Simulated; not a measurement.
# BiSb (model cell, started as NiAs type): following an unstable mode

Aim: this structure of BiSb (model cell, started as NiAs type) is to be tested for unstable modes, and one is followed downhill.

Main program and level: unnamed code; DFT PBEsol, scalar-relativistic, plane waves, PAW.

Report form: the programs' logs are mostly left out.

The structure was built from a prototype and need not be the compound's stable phase.

**1. Set-up**

It takes space group P6_3/mmc (No. 194, hexagonal). The conventional cell has a = 4.349 Å, b = 4.349 Å, c = 7.722 Å, α = 90.00°, β = 90.00°, γ = 120.00°. Nearest to Bi lie 6 Sb at 3.17 Å. Nearest to Sb lie 6 Bi at 3.17 Å. Farther neighbours are not listed.

Coordinates:

```cif
data_structure
_symmetry_space_group_name_H-M 'P 1'
_symmetry_Int_Tables_number 1
_cell_length_a 4.3494
_cell_length_b 4.3494
_cell_length_c 7.7222
_cell_angle_alpha 90.000
_cell_angle_beta 90.000
_cell_angle_gamma 120.000
_cell_volume 126.51
loop_
_atom_site_label
_atom_site_type_symbol
_atom_site_fract_x
_atom_site_fract_y
_atom_site_fract_z
_atom_site_occupancy
Bi1 Bi 0.00000 0.00000 0.00000 1
Bi2 Bi 0.00000 0.00000 0.50000 1
Sb3 Sb 0.33333 0.66667 0.25000 1
Sb4 Sb 0.66667 0.33333 0.75000 1
```

**2. The dispersion**

The cell comes from relaxations at this level that are not shown. The mesh has a single point along some directions, so zone-edge points there are not solved. Linear response on a 2×2×1 q mesh gives force constants as far as a supercell of that size would.

The input, input.yaml:

```yaml
crystal:
  lattice:
    - [4.3494389625, 0.0, 0.0]
    - [-2.1747194812, 3.7667246338, 0.0]
    - [0.0, 0.0, 7.7221516649]
  atoms:
    - { symbol: Bi, position: [0.0, 0.0, 0.0] }
    - { symbol: Bi, position: [0.0, 0.0, 0.5] }
    - { symbol: Sb, position: [0.3333333333, 0.6666666667, 0.25] }
    - { symbol: Sb, position: [0.6666666667, 0.3333333333, 0.75] }
kpoints:
  mp_grid: { grid: [10, 10, 6] }
hamiltonian:
  xc: pbesol
scf:
  occupations: { method: methfessel_paxton, width: 0.15 }
output:
  eigenvalues: true
phonons:
  method: dfpt
  qmesh: [2, 2, 1]
  temperatures: { t_max: 1000, t_step: 50 }
  qpath:
    path:
      - [[0.0, 0.0, 0.0], [0.5, 0.0, 0.0], [0.33333333, 0.33333333, 0.0], [0.0, 0.0, 0.0], [0.0, 0.0, 0.5], [0.5, 0.0, 0.5], [0.33333333, 0.33333333, 0.5], [0.0, 0.0, 0.5]]
      - [[0.5, 0.0, 0.5], [0.5, 0.0, 0.0]]
      - [[0.33333333, 0.33333333, 0.5], [0.33333333, 0.33333333, 0.0]]
    npoints: 10
```

Started as:

```console
$ dft run input.yaml --threads 4 --pin off --max-ram 7168MiB --backend cpu --events-out ev --progress --plain --runs-dir out
```

Run time: 3.2 min. Hardware: 4 threads of Arm Neoverse V2, shared host; peak memory 2.2 GiB; 13 min of CPU time.

Numbers from this step:

| Item | Value |
| --- | --- |
| volume per atom | 31.63 Å³ |
| gap on the k-mesh | 0 eV |
| sum-rule residual before enforcement | 3.93e-5 eV/Å² |
| point group | 6/mmm |
| highest optical mode at the zone centre (no LO-TO term) | 122.7 cm⁻¹ |
| lowest optical zone-centre mode | -76.92 cm⁻¹ |
| lowest mode on the q mesh (acoustic modes at Γ apart) | -76.92 cm⁻¹ |
| highest frequency at a solved wavevector (no LO-TO term at Γ) | 122.7 cm⁻¹ |

Frequencies (cm⁻¹) solved at each irreducible wavevector; negative means imaginary. Frequencies by wavevector, by row:

```
q in reciprocal lattice units  star  mode 1  mode 2  mode 3  mode 4  mode 10  mode 11  mode 12
                        0 0 0     1   -76.9       0       0       0    102.1    103.9    122.7
                     0 -0.5 0     3   -34.8    11.6    15.5      39    105.5      106    106.2
```

Symmetry leaves 2 wavevectors to solve. The lowest mode among them, the acoustic zeros apart, lies at Γ and is imaginary, 76.9i cm⁻¹, so the energy falls along it.

**3. The mode frozen in, largest atomic shift 0 Å**

The mode followed lies at q = (0, -0.5, 0) with frequency 34.8i cm⁻¹, one of the unstable modes though not the softest. At small amplitude the distorted cell has space group no. 62 by a symmetry search on the positions. The undistorted cell that holds it gives the zero of energy on the same k mesh.

System of this step: BiSb (model cell, started as NiAs type). Symmetry: P6_3/mmc, No. 194, hexagonal system. Conventional cell: a = 4.349 Å, b = 4.349 Å, c = 7.722 Å, α = 90.00°, β = 90.00°, γ = 120.00°. Nearest to Bi lie 6 Sb at 3.17 Å. Nearest to Sb lie 6 Bi at 3.17 Å. Farther neighbours are not listed.

The input, input.yaml:

```yaml
crystal:
  lattice:
    - [4.3494389625, 0.0, 0.0]
    - [1.0e-10, 7.5334492675, 0.0]
    - [0.0, 0.0, 7.7221516649]
  atoms:
    - { symbol: Bi, position: [0.5, 0.5, 0.0] }
    - { symbol: Bi, position: [0.0, 0.0, 0.0] }
    - { symbol: Bi, position: [0.5, 0.5, 0.5] }
    - { symbol: Bi, position: [0.0, 0.0, 0.5] }
    - { symbol: Sb, position: [0.0, 0.3333333333, 0.25] }
    - { symbol: Sb, position: [0.5, 0.8333333333, 0.25] }
    - { symbol: Sb, position: [0.5, 0.1666666667, 0.75] }
    - { symbol: Sb, position: [1.0, 0.6666666667, 0.75] }
kpoints:
  mp_grid: { grid: [8, 4, 4] }
hamiltonian:
  xc: pbesol
scf:
  occupations: { method: methfessel_paxton, width: 0.15 }
output:
  forces: true
  stress: true
  eigenvalues: true
```

Run time: 10 s. Hardware: 4 threads; peak memory 1.1 GiB.

This step gave:

```
pressure                         : 0.04840 GPa
energy from the undistorted cell : 0 meV/atom
```

The run ends at a pressure of 0.05 GPa, with forces up to 0.024 eV/Å.

**4. The mode frozen in, largest atomic shift 0.08 Å**

The atoms are moved along the unstable eigenvector, the largest shift by 0.08 Å, with the cell fixed.

input.yaml, the sections that differ from step 3:

```yaml
crystal:
  lattice:
    - [4.3494389625, 0.0, 0.0]
    - [1.0e-10, 7.5334492675, 0.0]
    - [0.0, 0.0, 7.7221516649]
  atoms:
    - { symbol: Bi, position: [0.5, 0.5027634451, -0.0032723685] }
    - { symbol: Bi, position: [0.0, -0.0027634451, 0.0032723685] }
    - { symbol: Bi, position: [0.5, 0.4972365549, 0.4967276315] }
    - { symbol: Bi, position: [0.0, 0.0027634451, 0.5032723685] }
    - { symbol: Sb, position: [0.0, 0.3333333333, 0.2603598069] }
    - { symbol: Sb, position: [0.5, 0.8333333333, 0.2396401931] }
    - { symbol: Sb, position: [0.5, 0.1666666667, 0.7396401931] }
    - { symbol: Sb, position: [1.0, 0.6666666667, 0.7603598069] }
# kpoints, hamiltonian, scf, output: as in step 3
```

It took 11 s on 4 threads; peak memory 1.1 GiB.

Numbers from this step:

```yaml
pressure: 0.2972 GPa
energy_from_the_undistorted_cell: -1.79 meV/atom
```

The energy, extrapolated to zero smearing, is -1.79 meV/atom against the undistorted cell.

The run ends at a pressure of 0.30 GPa, with forces up to 0.036 eV/Å.

**5. Energy along the mode, all amplitudes (two of the runs are shown above)**

An imaginary frequency means negative curvature, so the energy should fall and then rise again as anharmonic terms take over.

Numbers from this step:

| Property | Result |
| --- | --- |
| depth at the lowest point sampled | 1.79 meV/atom |
| largest atomic shift at that point | 0.08 Å |

Energy from the parent against largest atomic shift:

```
largest atomic shift (Å)  energy from the parent (meV/atom)
                  0.0000                                  0
                  0.0400                             -0.722
                  0.0800                              -1.79
                  0.1400                             -0.852
                  0.2200                               10.7
```

Displacement at unit largest shift by atom:

```
atom  x (Å)  y (Å)  z (Å)  size
 Bi1   0.00   0.26  -0.32  0.41
 Bi2   0.00  -0.26   0.32  0.41
 Bi3   0.00  -0.26  -0.32  0.41
 Bi4   0.00   0.26   0.32  0.41
 Sb5   0.00   0.00   1.00  1.00
 Sb6   0.00   0.00  -1.00  1.00
 Sb7   0.00   0.00  -1.00  1.00
 Sb8   0.00   0.00   1.00  1.00
```

The lowest of the steps tried is at 0.08 Å, 1.79 meV/atom below the parent; the bottom of the well need not coincide with a step.

**6. Relaxation from the frozen mode**

Starting from the lowest point found, all atoms and the cell are let go, so that strain and other modes of the same symmetry can join in.

Changes to input.yaml since step 4:

```diff
@@ -24 +24,10 @@
   eigenvalues: true
+  write_density: true
+  write_potential: true
+  elf: true
+  volumetric_format: npy
+relax:
+  adjacent_minimum: "off"
+  f_tol: 0.002
+  max_steps: 120
+  cell: { stress_tol: 0.03 }
```

Wall time 9.4 min (4 threads); peak memory 1.1 GiB.

The steps of the relaxation (22 of 41):

```
step  energy less that of the first step (eV)  largest force component (eV/Å)  pressure (GPa)  volume (Å³)
   1                                   0.0000                          0.0281            0.30       253.03
   3                                  -0.0036                          0.0200           -0.04       255.05
   5                                  -0.0053                          0.0076            0.06       255.73
   7                                  -0.0054                          0.0023            0.00       255.75
   9                                  -0.0069                          0.0290            0.10       255.88
  11                                  -0.0235                          0.0622            0.04       255.29
  12                                  -0.0478                          0.0258           -0.01       254.32
  14                                  -0.0964                          0.2465            0.22       249.47
  16                                  -0.1365                          0.0486           -0.11       249.99
  18                                  -0.1763                          0.0769            0.44       247.67
  20                                  -0.2737                          0.0494            0.55       248.78
  22                                  -0.2825                          0.0915           -0.19       252.47
  24                                  -0.3042                          0.0589           -0.28       254.69
  26                                  -0.2975                          0.2464           -1.00       253.80
  28                                  -0.3799                          0.0317            0.06       249.96
  30                                  -0.3917                          0.0155            0.19       248.45
  31                                  -0.3934                          0.0135           -0.24       249.72
  33                                  -0.3943                          0.0171            0.07       248.52
  35                                  -0.3954                          0.0013            0.00       248.95
 37*                                  -0.4083                          0.0011            0.13       248.93
  39                                  -0.4099                          0.0028            0.00       249.50
 41*                                  -0.4101                          0.0006            0.00       249.48
```

Relaxation steps marked * repeat the geometry before them on a plane-wave basis chosen anew for their cell, so energy and pressure can jump there. Other such steps can lie between the rows shown. Relaxation steps 10, 15, 21, 26 were tried and not accepted.

Forces are held to the 8 operations that the run works with; a distortion that breaks them can't arise in this run.

```
     cell as run  before  after   change
           a (Å)   4.349  4.444   +2.2 %
           b (Å)   7.533  6.315  -16.2 %
           c (Å)   7.722  8.891  +15.1 %
volume (Å³/atom)   31.63  31.19   -1.4 %
```

The atoms that moved most (Å, as changes of fractional coordinates times the final cell):

```
atom     dx      dy      dz  length
 Sb7  0.000  -1.024  -1.018   1.444
 Sb8  0.000  -1.024   1.018   1.444
 Sb6  0.000   1.024  -1.018   1.444
 Sb5  0.000   1.024   1.018   1.444
 Bi1  0.000   0.006   1.148   1.148
 Bi4  0.000   0.006  -1.148   1.148
 Bi3  0.000  -0.006   1.148   1.148
 Bi2  0.000  -0.006  -1.148   1.148
```

This step gave:

| Quantity | Value |
| --- | --- |
| pressure | 7.61e-4 GPa |
| volume per atom | 31.19 Å³ |

Valence density in the ac plane at fractional y = 0.004, with atoms of Bi and Sb within 0.2 Å of it. It is the smooth field of the valence electrons, not physical close to the nuclei.

Ten steps, logarithmic in the rise over the least value, from '_' (0 e/Å³) to '@' (19 e/Å³), each cell a mean:
```
====::................::--==
##**==::..__________..--++**
####++--..__________..==**##
####++::..__________..--**##
**++--::..__________..::==++
--::::..................::--
..........::--==--::........
______..::==####**==::..____
______..--**@@@@%%++::..____
______..--++%%@@##==::..____
______..::--++++==--::..____
::........::::::::..........
====::................::--==
##**==::..__________..--++**
%%##++--..__________..==**##
####++::..__________..--**##
**++--::..__________..::==++
--::::..................::::
........::::--==--::........
______..::==####**==::..____
______..--**@@@@%%++::..____
______..--++%%@@##==::..____
______..::--++++==--::..____
..........::::::::..........
```
Columns run along a (4.4 Å), rows up along c (8.9 Å). Atoms in or near the plane, at fractional coordinates: Bi at (0.00, 0.87), Bi at (0.00, 0.37), Sb at (0.50, 0.13), Sb at (0.50, 0.63).

ELF in the ac plane at fractional y = 0.004, with atoms of Bi and Sb within 0.2 Å of it. It is the smooth field of the valence electrons, not physical close to the nuclei.

Values, 24 rows by 14 columns, each cell a mean:
```
0.43 0.43 0.41 0.40 0.42 0.45 0.47 0.48 0.47 0.44 0.41 0.40 0.42 0.43
0.18 0.28 0.42 0.41 0.36 0.28 0.25 0.24 0.26 0.31 0.38 0.43 0.38 0.23
0.21 0.14 0.37 0.42 0.36 0.23 0.13 0.12 0.16 0.28 0.38 0.43 0.27 0.11
0.14 0.19 0.39 0.41 0.36 0.25 0.18 0.16 0.20 0.30 0.38 0.43 0.32 0.14
0.32 0.38 0.43 0.40 0.39 0.37 0.38 0.38 0.37 0.37 0.39 0.41 0.42 0.36
0.42 0.41 0.40 0.43 0.48 0.50 0.47 0.46 0.48 0.50 0.47 0.41 0.40 0.42
0.34 0.34 0.39 0.49 0.50 0.41 0.34 0.32 0.37 0.44 0.51 0.45 0.36 0.34
0.19 0.24 0.39 0.50 0.41 0.27 0.10 0.06 0.16 0.33 0.44 0.49 0.33 0.21
0.11 0.20 0.41 0.46 0.36 0.14 0.01 0.00 0.03 0.24 0.40 0.49 0.32 0.15
0.14 0.21 0.40 0.48 0.38 0.20 0.03 0.01 0.07 0.28 0.42 0.49 0.32 0.17
0.26 0.29 0.38 0.50 0.45 0.35 0.24 0.21 0.28 0.39 0.49 0.47 0.34 0.27
0.39 0.38 0.39 0.46 0.51 0.47 0.42 0.41 0.44 0.49 0.50 0.42 0.38 0.38
0.41 0.43 0.41 0.41 0.42 0.45 0.46 0.46 0.46 0.44 0.42 0.40 0.42 0.42
0.19 0.29 0.42 0.40 0.36 0.29 0.25 0.25 0.26 0.32 0.38 0.42 0.38 0.24
0.21 0.14 0.37 0.42 0.36 0.23 0.13 0.12 0.16 0.28 0.38 0.43 0.27 0.11
0.12 0.18 0.39 0.41 0.36 0.25 0.17 0.16 0.19 0.29 0.38 0.43 0.31 0.13
0.33 0.39 0.43 0.40 0.38 0.37 0.38 0.39 0.38 0.37 0.39 0.41 0.43 0.37
0.42 0.41 0.40 0.43 0.49 0.50 0.47 0.46 0.48 0.50 0.47 0.41 0.40 0.41
0.33 0.34 0.39 0.49 0.49 0.41 0.34 0.32 0.36 0.44 0.51 0.45 0.36 0.34
0.19 0.24 0.39 0.50 0.41 0.27 0.11 0.07 0.16 0.33 0.44 0.49 0.33 0.21
0.12 0.20 0.41 0.47 0.36 0.15 0.01 0.00 0.03 0.25 0.40 0.49 0.32 0.15
0.14 0.21 0.40 0.48 0.38 0.20 0.03 0.01 0.07 0.28 0.42 0.49 0.32 0.17
0.26 0.29 0.38 0.50 0.45 0.35 0.24 0.20 0.28 0.39 0.49 0.47 0.34 0.27
0.38 0.38 0.39 0.46 0.52 0.48 0.42 0.41 0.44 0.50 0.51 0.42 0.38 0.38
```
Columns run along a (4.4 Å), rows up along c (8.9 Å). Atoms in or near the plane, at fractional coordinates: Bi at (0.00, 0.87), Bi at (0.00, 0.37), Sb at (0.50, 0.13), Sb at (0.50, 0.63).

Electrostatic potential energy in the ac plane at fractional y = 0.004, with atoms of Bi and Sb within 0.2 Å of it. With pseudopotentials it is smooth inside the atoms' cores, unlike the true potential.

Ten even steps from '0' (-83 eV) to '9' (13 eV), each cell a mean:
```
67899999999976
12689999999741
00489999999620
01489999999730
35799999999864
78999999999988
99999877789999
99998766678999
99997667678999
99997666678999
99998776779999
89999888899999
67899999999976
12689999999741
00489999999620
00489999999730
35799999999864
88999999999988
99999877789999
99998766678999
99997667678999
99997666678999
99998776779999
99999888899999
```
Columns run along a (4.4 Å; values clipped at the 3rd and 97th percentile), rows up along c (8.9 Å). Atoms in or near the plane, at fractional coordinates: Bi at (0.00, 0.87), Bi at (0.00, 0.37), Sb at (0.50, 0.13), Sb at (0.50, 0.63).

The distorted start has space group Pnma; the relaxation ends in Pnma.

**7. The new phase in its own primitive cell**

The relaxed structure is symmetrised, reduced to its primitive cell and relaxed tightly, as its phonons need.

The input, input.yaml:

```yaml
crystal:
  lattice:
    - [8.8906695538, 0.0, 0.0]
    - [0.0, 4.4436099506, 0.0]
    - [0.0, 0.0, 6.3149812918]
  atoms:
    - { symbol: Bi, position: [0.1257987674, 0.25, 0.2537265353] }
    - { symbol: Bi, position: [0.8742012326, 0.75, 0.7462734647] }
    - { symbol: Bi, position: [0.6257987674, 0.25, 0.2462734647] }
    - { symbol: Bi, position: [0.3742012326, 0.75, 0.7537265353] }
    - { symbol: Sb, position: [0.374884155, 0.75, 0.245436825] }
    - { symbol: Sb, position: [0.125115845, 0.25, 0.745436825] }
    - { symbol: Sb, position: [0.625115845, 0.25, 0.754563175] }
    - { symbol: Sb, position: [0.874884155, 0.75, 0.254563175] }
kpoints:
  mp_grid: { grid: [4, 8, 6] }
hamiltonian:
  xc: pbesol
scf:
  occupations: { method: methfessel_paxton, width: 0.15 }
output:
  forces: true
  stress: true
  eigenvalues: true
relax:
  adjacent_minimum: "off"
  f_tol: 0.001
  max_steps: 60
  cell: { stress_tol: 0.01 }
```

It took 1.7 min on 4 threads; peak memory 1.2 GiB; 6.8 min of CPU time.

(Continued in part 2 of 2.)

[Logs are printed without paths, hosts, clocks, repeated set-up lines and the standing remarks that a program may print on its own settings, such as how far it seeks lower states.]

[Hosts, paths, dates, database ids (printed as entryN), source tags and the programs' standing remarks are cut or masked in the printed files.]
